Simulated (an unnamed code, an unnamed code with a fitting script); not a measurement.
# GaN (P6_3mc): converging an RPA energy

Wanted: convergence and cost of the RPA correlation energy of GaN (P6_3mc).

Main program and level: unnamed code; EXX+RPA on LDA, plane waves, norm-conserving pseudopotentials.

The database entry behind the starting cell differs from later determinations by our own check (about 0.3 % short, ideal inner coordinate), so it need not match the best structure at ambient conditions.

In doubt: RPA on norm-conserving files with a d shell is listed as unsure, so the values of those runs are not to be relied on.

### 1. Set-up

It takes space group P6_3mc (No. 186, hexagonal). The conventional cell has a = 3.180 Å, b = 3.180 Å, c = 5.166 Å, α = 90.00°, β = 90.00°, γ = 120.00°. Nearest to Ga lie 4 N at 1.94 to 1.95 Å. Nearest to N lie 4 Ga at 1.94 to 1.95 Å. Farther neighbours and most contacts between anions are not listed.

The cell and positions come from the Crystallography Open Database and are kept as given unless a step says otherwise.

### 2. Base settings, 4×4×2 mesh, cutoffs to 160 eV, 207 empty bands

The RPA correlation energy is summed at several response cutoffs, since it converges slowly from above.

Contents of input.yaml:

```yaml
crystal:
  lattice:
    - [3.18, 0.0, 0.0]
    - [-1.59, 2.75396078, 0.0]
    - [0.0, 0.0, 5.166]
  atoms:
    - { symbol: Ga, position: [0.33333333, 0.66666667, 0.0] }
    - { symbol: Ga, position: [0.66666667, 0.33333333, 0.5] }
    - { symbol: "N", position: [0.33333333, 0.66666667, 0.375] }
    - { symbol: "N", position: [0.66666667, 0.33333333, 0.875] }
kpoints:
  mp_grid: { grid: [4, 4, 2] }
hamiltonian:
  xc: lda
  pseudopotentials: { kind: nc, xc_functional: pbe }
scf:
  occupations: { method: fixed }
  convergence: { dr2_threshold: 1.0e-09 }
output:
  rpa_energy:
    ecut_chi_ladder: [96, 112, 128, 144, 160]
    long_wavelength: optical_limit
    n_empty_bands: 207
basis:
  ecutwfc: 1240.0
  xc_grid: 3
```

Command:

```sh
> dft run input.yaml --threads 8 --pin off --max-ram 18432MiB --backend cpu --events-out ev --progress --plain --runs-dir out
```

The program printed:

```text
Engine: dft, aarch64-unknown-linux-gnu
Pseudopotentials: kind: nc
Pseudopotential: Ga, nc, valence charge 13, recommended cutoff 1088.45545 eV (normal), Ga.nc.paw
Pseudopotential: N, nc, valence charge 5, recommended cutoff 1240 eV (normal), N.nc.paw
Functional definition: SPW92
  exchange = slater_x
  correlation = pw_c
Crystal: 4 atoms, lattice volume = 45.242 Å³
Basis set: ecut = 1240 eV, 4499 PW (Γ), exchange–correlation on 120×120×180 points (27 copies of the dense FFT grid, shifted against one another)
Bands: 22, of which v1, the nominal top of the filled ones, is band 18 counted from 1 (17 counted from 0)
Symmetry: 12 space group operations
Space group: P63mc (ITA 186), of the structure as read, at distance tolerance 3.6e-5 Å
k-points: 8 of 32
Non-local potential: Ga, projectors of the file, l = 0: 2, l = 1: 2, l = 2: 2
Non-local potential: N, projectors of the file, l = 0: 2, l = 1: 2
Initial density: superposition of atomic densities (chi_scale 0.1, normalization cell, long waves kept (reshape's long-wave potential 0.00 eV rms))
Initial wavefunctions: pseudopotential atomic-orbital guess
Functional: x = slater, c = lda
SCF iter   1: F=—  HF=-4733.243718 eV  |F-HF|=—  |Δ(HF+E_count)|=         —  Δρ=7.41e-2  dr2=3.02e0  ethr=3.10e-3  ⟨swp⟩=5.5  Hψ=782  notcnv=0  defer=16
preconditioner: auto → Resta (q_TF=auto, 2.626 Å⁻¹)  ε∞=5.0  [insulator: Δε(μ)=2.407 eV  Ē_g=16.483 eV  n_scr=22 (ndim 8)  ℏωp=33.1 eV  f_vac=0.000  ε∞_Penn≈5.0]
SCF iter   2: F=—  HF=-4732.465675 eV  |F-HF|=—  |Δ(HF+E_count)|=   7.78e-1  Δρ=3.24e-2  dr2=3.55e-1  ethr=3.10e-3  ⟨swp⟩=2.0  Hψ=295  notcnv=0  defer=15
SCF iter   3: F=—  HF=-4732.378421 eV  |F-HF|=—  |Δ(HF+E_count)|=   8.73e-2  Δρ=1.39e-2  dr2=8.18e-2  ethr=9.85e-4  ⟨swp⟩=2.0  Hψ=190  notcnv=0  defer=16
SCF iter   4: F=—  HF=-4732.355905 eV  |F-HF|=—  |Δ(HF+E_count)|=   2.25e-2  Δρ=2.17e-3  dr2=1.64e-3  ethr=2.27e-4  ⟨swp⟩=2.2  Hψ=248  notcnv=0  defer=16
SCF iter   5: F=—  HF=-4732.356037 eV  |F-HF|=—  |Δ(HF+E_count)|=   1.32e-4  Δρ=9.22e-4  dr2=1.91e-4  ethr=4.55e-6  ⟨swp⟩=2.0  Hψ=301  notcnv=0  defer=16
SCF iter   6: F=—  HF=-4732.355989 eV  |F-HF|=—  |Δ(HF+E_count)|=   4.79e-5  Δρ=1.77e-4  dr2=6.92e-6  ethr=5.32e-7  ⟨swp⟩=2.1  Hψ=258  notcnv=0  defer=12
SCF iter   7: F=—  HF=-4732.355988 eV  |F-HF|=—  |Δ(HF+E_count)|=   1.29e-6  Δρ=1.61e-5  dr2=8.15e-8  ethr=1.92e-8  ⟨swp⟩=2.0  Hψ=223  notcnv=0
SCF iter   8: F=—  HF=-4732.355988 eV  |F-HF|=—  |Δ(HF+E_count)|=   1.40e-8  Δρ=3.60e-6  dr2=3.60e-9  ethr=2.26e-10  ⟨swp⟩=2.2  Hψ=280  notcnv=0
SCF iter   9: F=-4732.355988 eV  HF=-4732.355988 eV  |F-HF|=6.37e-11  |Δ(HF+E_count)|=  3.98e-10  Δρ=7.14e-7  dr2=1.05e-10  ethr=2.78e-12  ⟨swp⟩=4.2  Hψ=656  notcnv=0
SCF 1 converged in 9 iterations: F = -4732.355988 eV  dr2 = 1.05e-10
NSCF: frozen V_eff on 8 k-points
EXX+RPA screening: q 1/8 (q-point 3)
EXX+RPA screening: q 2/8 (q-point 4)
EXX+RPA screening: q 3/8 (q-point 7)
EXX+RPA screening: q 4/8 (q-point 8)
EXX+RPA screening: q 5/8
EXX+RPA screening: q 6/8
EXX+RPA screening: q 7/8 (q-point 2)
EXX+RPA screening: q 8/8 (q-point 1)
NSCF: frozen V_eff on 1 k-points
NSCF: frozen V_eff on 1 k-points
SCF converged after 9 iterations
Free energy (F): -4732.355988 eV
Harris-Foulkes:  -4732.355988 eV  (|F-HF|=6.37e-11)
Internal energy: -4732.355988 eV  (E = F + TS)
E sigma→0 (E₀):  -4732.355988 eV
Fermi energy:    10.545975 eV
--- Per-component energies (eV) ---
  E_band       = 18.541746
  E_kinetic    = 3793.717015
  E_local      = -3542.523064  (includes V_loc(G=0)·N_el)
  E_nonlocal   = -1662.255145
  E_hartree    = 1174.931745
  E_xc         = -1312.399809
  E_vxc        = -920.260842  (∫ρ·V_xc dr)
  E_ewald      = -3183.826730
  E_smearing   = -0.000000  (= −TS)
  E_closure    = -0.000000  (closes the sum)
  Σ components = -4732.355988   (vs F -4732.355988, Δ=0.00e0)
--- Band table (eV; the first three rows and the last of 8) ---
  k-point 0: bands = [... 14 lower, 9.4406, 10.4750, 10.5460, 10.5460, 12.2745, 14.5307, 19.6648, 20.1347]
  k-point 1: bands = [... 14 lower, 9.9775, 9.9775, 9.9775, 9.9775, 14.5936, 14.5936, 18.8434, 18.8434]
  k-point 2: bands = [... 14 lower, 7.5759, 8.4564, 9.7582, 10.0322, 14.6857, 16.2177, 17.7436, 18.9064]
  k-point 7: bands = [... 14 lower, 7.0203, 7.0203, 8.8044, 8.8044, 16.2221, 16.2221, 18.3496, 18.3496]
--- EXX+RPA: 4×4×2 mesh (8 irreducible q, 124/256 k–q pairs), 225 bands' worth read of 230 solved (the sum completed by the states above those read; Γ's head and wings end at those read), 18 occupied, 13 to 14 frequency nodes, the response taken to reach 1105.3 eV, pair-density box ratio 4, q→0 included in E_x (Coulomb truncated on the Wigner–Seitz cell) and E_c (k·p head, wings) ---
  smallest occupied→empty transition 1.729e0 eV, smallest direct gap 1.729e0 eV
  indirect gap at most 1.729e0 eV, over 8 k-points of the mesh
  q→0 term of E_c: -0.204 eV. Its linear part alone, which the term's logarithm partly gives back, by the exact frequency integral: -0.471 eV, with the singular values of its first-order overlaps capped at one, above which no states can give them; of that, -0.019 eV (4.1 %) stands at the cap, where the true value lies between nought and that figure. Uncapped it would be -0.478 eV. The k-point off which, with its imag [...]
  bands read: the sum over 225 bands ends inside a degenerate multiplet in 5 slots, whose members it reads at an even weight; the widest, k=0: bands 225 to 226 (counted from 1) at 1/2 each
  E_x                     =      -498.587544 eV
  E_xc[n_v+n_c], E_xc[n_v] =     -1312.399810, -620.874347 eV (parent functional, the pass's orbitals; any nonlocal part keeps n_c)
  E_c ladder  E_cut^χ (eV)   ⟨N_G⟩      E_cut^sphere (eV)      E_c (eV)
                   96.00       97.5             96.55        -45.244813
                  112.00      120.2            111.01        -49.042892
                  128.00      148.5            127.86        -52.757568
                  144.00      176.9            143.67        -55.675694
                  160.00      207.5            159.77        -58.170065
  E_c(E_cut→∞)            =       -69.106603 ± 0.828406 eV  (E_cut^-3/2 fit over 5 rungs)
  S(q), 6 of 7 wave vectors   |q| (1/Å)       S_0(q)   S_0 (bands read)   S_RPA(q)   (top rung; structure_factors; the frequency nodes sum S_0 to within 3.6e-6)
    ( 0.0000,  0.2500,  0.0000)    0.57038     0.056057           0.052610   0.029421
    ( 0.0000,  0.0000,  0.5000)    0.60813     0.062882           0.058988   0.033266
    ( 0.0000,  0.2500,  0.5000)    0.83376     0.109448           0.102092   0.061247
    ( 0.2500,  0.2500,  0.0000)    0.98792     0.144257           0.133873   0.083907
    ( 0.0000,  0.5000,  0.0000)    1.14075     0.179714           0.165844   0.108528
    ( 0.2500,  0.2500,  0.5000)    1.16009     0.185891           0.171569   0.112863
  core–valence xc dropped  : E_EXX =     -3918.543722 eV   E_EXX+RPA =     -3987.650326 eV
  core–valence xc semilocal: E_EXX =     -4610.069185 eV   E_EXX+RPA =     -4679.175788 eV
```

Elapsed: 24 s, on 8 threads of Arm Neoverse V2, shared host; peak memory 2.3 GiB; 2.8 min of CPU time.

Numbers from this step:

| Quantity | Value |
| --- | --- |
| exact exchange energy | -498.5875 eV |
| RPA correlation energy | -69.1066 eV |

Extrapolated from these cutoffs, the correlation energy is -17.28 eV per atom (fit error 0.21); such a limit moves with the range of cutoffs.

RPA ladder, by row:

```csv
response cutoff (eV),mean plane waves,sphere-equivalent cutoff (eV),correlation energy (eV)
96,97.47,96.55,-45.24
112,120.2,111,-49.04
128,148.5,127.9,-52.76
144,176.9,143.7,-55.68
160,207.5,159.8,-58.17
```

### 3. Base settings, 4×4×2 mesh, cutoffs to 160 eV, 218 empty bands, volume +5 %

The cell differs from the one that the last finished run ended in (a 3.180 → 3.232 Å, b 3.180 → 3.232 Å, c 5.166 → 5.251 Å).

Changes to input.yaml since step 2:

```diff
@@ -2,5 +2,5 @@
   lattice:
-    - [3.18, 0.0, 0.0]
-    - [-1.59, 2.75396078, 0.0]
-    - [0.0, 0.0, 5.166]
+    - [3.2321404147, 0.0, 0.0]
+    - [-1.6160702073, 2.7991157036, 0.0]
+    - [0.0, 0.0, 5.2507035793]
   atoms:
@@ -22,3 +22,3 @@
     long_wavelength: optical_limit
-    n_empty_bands: 207
+    n_empty_bands: 218
 basis:
```

The program printed:

```text
[...]
Crystal: 4 atoms, lattice volume = 47.504 Å³
Basis set: ecut = 1240 eV, 4711 PW (Γ), exchange–correlation on 120×120×192 points (27 copies of the dense FFT grid, shifted against one another)
Bands: 22, of which v1, the nominal top of the filled ones, is band 18 counted from 1 (17 counted from 0)
Symmetry: 12 space group operations
[...]
k-points: 8 of 32
[...]
( 0.0000,  0.2500,  0.5000)    0.82031     0.108562           0.101548   0.060382
    ( 0.2500,  0.2500,  0.0000)    0.97199     0.142963           0.133041   0.082654
    ( 0.0000,  0.5000,  0.0000)    1.12235     0.177903           0.164650   0.107004
    ( 0.2500,  0.2500,  0.5000)    1.14138     0.184053           0.170382   0.111271
  core–valence xc dropped  : E_EXX =     -3918.342349 eV   E_EXX+RPA =     -3987.547146 eV
  core–valence xc semilocal: E_EXX =     -4609.805062 eV   E_EXX+RPA =     -4679.009859 eV
[key lines of the parts left out:]
SCF converged after 9 iterations
Free energy (F): -4732.240737 eV
Fermi energy:    9.765767 eV
```

Run time: 27 s. Hardware: 8 threads; peak memory 2.5 GiB.

Numbers from this step:

| Item | Value |
| --- | --- |
| exact exchange energy | -496.5441 eV |
| RPA correlation energy | -69.2048 eV |

Extrapolated from these cutoffs, the correlation energy is -17.30 eV per atom (fit error 0.21); such a limit moves with the range of cutoffs.

RPA ladder, by row:

```csv
response cutoff (eV),mean plane waves,sphere-equivalent cutoff (eV),correlation energy (eV)
96,102,96.32,-45.33
112,128.5,112.4,-49.51
128,155.3,127.5,-52.84
144,186.7,144.1,-55.89
160,217.6,159.7,-58.29
```

### 4. Response cutoff, 4×4×2 mesh, cutoffs to 90 eV, 87 empty bands

input.yaml, the sections that differ from step 3:

```yaml
crystal:
  lattice:
    - [3.18, 0.0, 0.0]
    - [-1.59, 2.75396078, 0.0]
    - [0.0, 0.0, 5.166]
  atoms:
    - { symbol: Ga, position: [0.33333333, 0.66666667, 0.0] }
    - { symbol: Ga, position: [0.66666667, 0.33333333, 0.5] }
    - { symbol: "N", position: [0.33333333, 0.66666667, 0.375] }
    - { symbol: "N", position: [0.66666667, 0.33333333, 0.875] }
output:
  rpa_energy:
    ecut_chi_ladder: [54, 63, 72, 81, 90]
    long_wavelength: optical_limit
    n_empty_bands: 87
# kpoints, hamiltonian, scf, basis: as in step 3
```

The program printed:

```text
[...]
Crystal: 4 atoms, lattice volume = 45.242 Å³
Basis set: ecut = 1240 eV, 4499 PW (Γ), exchange–correlation on 120×120×180 points (27 copies of the dense FFT grid, shifted against one another)
Bands: 22, of which v1, the nominal top of the filled ones, is band 18 counted from 1 (17 counted from 0)
Symmetry: 12 space group operations
[...]
k-points: 8 of 32
[...]
( 0.0000,  0.2500,  0.5000)    0.83376     0.109448           0.093233   0.062023
    ( 0.2500,  0.2500,  0.0000)    0.98792     0.144257           0.121464   0.084969
    ( 0.0000,  0.5000,  0.0000)    1.14075     0.179714           0.149318   0.110265
    ( 0.2500,  0.2500,  0.5000)    1.16009     0.185891           0.154456   0.114493
  core–valence xc dropped  : E_EXX =     -3918.543722 eV   E_EXX+RPA =     -3972.517810 eV
  core–valence xc semilocal: E_EXX =     -4610.069185 eV   E_EXX+RPA =     -4664.043272 eV
[key lines of the parts left out:]
SCF converged after 9 iterations
Free energy (F): -4732.355988 eV
Fermi energy:    10.545975 eV
```

Wall time 11 s (8 threads); peak memory 1.1 GiB; 77 s of CPU time.

This step gave:

| Property | Result |
| --- | --- |
| exact exchange energy | -498.5875 eV |
| RPA correlation energy | -53.9741 eV |

Extrapolated from these cutoffs, the correlation energy is -13.49 eV per atom (fit error 0.34); such a limit moves with the range of cutoffs.

### 5. Response cutoff, 4×4×2 mesh, cutoffs to 90 eV, 92 empty bands, volume +5 %

Changes to input.yaml since step 4:

```diff
@@ -2,5 +2,5 @@
   lattice:
-    - [3.18, 0.0, 0.0]
-    - [-1.59, 2.75396078, 0.0]
-    - [0.0, 0.0, 5.166]
+    - [3.2321404147, 0.0, 0.0]
+    - [-1.6160702073, 2.7991157036, 0.0]
+    - [0.0, 0.0, 5.2507035793]
   atoms:
@@ -22,3 +22,3 @@
     long_wavelength: optical_limit
-    n_empty_bands: 87
+    n_empty_bands: 92
 basis:
```

The program printed:

```text
[...]
Crystal: 4 atoms, lattice volume = 47.504 Å³
Basis set: ecut = 1240 eV, 4711 PW (Γ), exchange–correlation on 120×120×192 points (27 copies of the dense FFT grid, shifted against one another)
Bands: 22, of which v1, the nominal top of the filled ones, is band 18 counted from 1 (17 counted from 0)
Symmetry: 12 space group operations
[...]
k-points: 8 of 32
[...]
( 0.0000,  0.2500,  0.5000)    0.82031     0.108562           0.092996   0.061168
    ( 0.2500,  0.2500,  0.0000)    0.97199     0.142963           0.121145   0.083658
    ( 0.0000,  0.5000,  0.0000)    1.12235     0.177903           0.148819   0.108775
    ( 0.2500,  0.2500,  0.5000)    1.14138     0.184053           0.153923   0.112787
  core–valence xc dropped  : E_EXX =     -3918.342349 eV   E_EXX+RPA =     -3972.428402 eV
  core–valence xc semilocal: E_EXX =     -4609.805062 eV   E_EXX+RPA =     -4663.891115 eV
[key lines of the parts left out:]
SCF converged after 9 iterations
Free energy (F): -4732.240737 eV
Fermi energy:    9.765767 eV
```

Wall time 12 s (8 threads); peak memory 1.1 GiB.

This step gave:

| Property | Result |
| --- | --- |
| exact exchange energy | -496.5441 eV |
| RPA correlation energy | -54.0861 eV |

Extrapolated from these cutoffs, the correlation energy is -13.52 eV per atom (fit error 0.31); such a limit moves with the range of cutoffs.

### 6. Response cutoff, 4×4×2 mesh, cutoffs to 240 eV, 381 empty bands

input.yaml, the sections that differ from step 5:

```yaml
crystal:
  lattice:
    - [3.18, 0.0, 0.0]
    - [-1.59, 2.75396078, 0.0]
    - [0.0, 0.0, 5.166]
  atoms:
    - { symbol: Ga, position: [0.33333333, 0.66666667, 0.0] }
    - { symbol: Ga, position: [0.66666667, 0.33333333, 0.5] }
    - { symbol: "N", position: [0.33333333, 0.66666667, 0.375] }
    - { symbol: "N", position: [0.66666667, 0.33333333, 0.875] }
output:
  rpa_energy:
    ecut_chi_ladder: [144, 168, 192, 216, 240]
    long_wavelength: optical_limit
    n_empty_bands: 381
# kpoints, hamiltonian, scf, basis: as in step 5
```

The program printed:

```text
[...]
Crystal: 4 atoms, lattice volume = 45.242 Å³
Basis set: ecut = 1240 eV, 4499 PW (Γ), exchange–correlation on 120×120×180 points (27 copies of the dense FFT grid, shifted against one another)
Bands: 22, of which v1, the nominal top of the filled ones, is band 18 counted from 1 (17 counted from 0)
Symmetry: 12 space group operations
[...]
k-points: 8 of 32
[...]
( 0.0000,  0.2500,  0.5000)    0.83376     0.109448           0.105926   0.061074
    ( 0.2500,  0.2500,  0.0000)    0.98792     0.144257           0.139284   0.083631
    ( 0.0000,  0.5000,  0.0000)    1.14075     0.179714           0.173059   0.108262
    ( 0.2500,  0.2500,  0.5000)    1.16009     0.185891           0.179015   0.112559
  core–valence xc dropped  : E_EXX =     -3918.543722 eV   E_EXX+RPA =     -3993.279117 eV
  core–valence xc semilocal: E_EXX =     -4610.069185 eV   E_EXX+RPA =     -4684.804579 eV
[key lines of the parts left out:]
SCF converged after 9 iterations
Free energy (F): -4732.355988 eV
Fermi energy:    10.545975 eV
```

Elapsed: 69 s, on 8 threads; peak memory 4.6 GiB.

Numbers from this step:

- exact exchange energy: -498.5875 eV
- RPA correlation energy: -74.7354 eV

Extrapolated from these cutoffs, the correlation energy is -18.68 eV per atom (fit error 0.09); such a limit moves with the range of cutoffs.

### 7. Response cutoff, 4×4×2 mesh, cutoffs to 240 eV, 401 empty bands, volume +5 %

Changes to input.yaml since step 6:

```diff
@@ -2,5 +2,5 @@
   lattice:
-    - [3.18, 0.0, 0.0]
-    - [-1.59, 2.75396078, 0.0]
-    - [0.0, 0.0, 5.166]
+    - [3.2321404147, 0.0, 0.0]
+    - [-1.6160702073, 2.7991157036, 0.0]
+    - [0.0, 0.0, 5.2507035793]
   atoms:
@@ -22,3 +22,3 @@
     long_wavelength: optical_limit
-    n_empty_bands: 381
+    n_empty_bands: 401
 basis:
```

The program printed:

```text
[...]
Crystal: 4 atoms, lattice volume = 47.504 Å³
Basis set: ecut = 1240 eV, 4711 PW (Γ), exchange–correlation on 120×120×192 points (27 copies of the dense FFT grid, shifted against one another)
Bands: 22, of which v1, the nominal top of the filled ones, is band 18 counted from 1 (17 counted from 0)
Symmetry: 12 space group operations
[...]
k-points: 8 of 32
[...]
( 0.0000,  0.2500,  0.5000)    0.82031     0.108562           0.105179   0.060207
    ( 0.2500,  0.2500,  0.0000)    0.97199     0.142963           0.138197   0.082444
    ( 0.0000,  0.5000,  0.0000)    1.12235     0.177903           0.171526   0.106697
    ( 0.2500,  0.2500,  0.5000)    1.14138     0.184053           0.177457   0.110946
  core–valence xc dropped  : E_EXX =     -3918.342349 eV   E_EXX+RPA =     -3993.222958 eV
  core–valence xc semilocal: E_EXX =     -4609.805062 eV   E_EXX+RPA =     -4684.685671 eV
[key lines of the parts left out:]
SCF converged after 9 iterations
Free energy (F): -4732.240737 eV
Fermi energy:    9.765767 eV
```

Wall time 78 s (8 threads); peak memory 5 GiB; 9.3 min of CPU time.

Numbers from this step:

```yaml
exact_exchange_energy: -496.5441 eV
rpa_correlation_energy: -74.8806 eV
```

Extrapolated from these cutoffs, the correlation energy is -18.72 eV per atom (fit error 0.09); such a limit moves with the range of cutoffs.

(Part 1 of 4 ends here.)

[Paths, hosts, dates, memory and timing lines, banners, echoed tables and standing remarks are left out of the program output.]

[Logs are printed without paths, hosts, clocks, repeated set-up lines and the standing remarks that a program may print on its own settings, such as how far it seeks lower states.]

[Runs of the session that timed out or met a known fault of the program may be left out.]

[Hosts, paths, dates, database ids (printed as entryN), source tags and the programs' standing remarks are cut or masked in the printed files.]
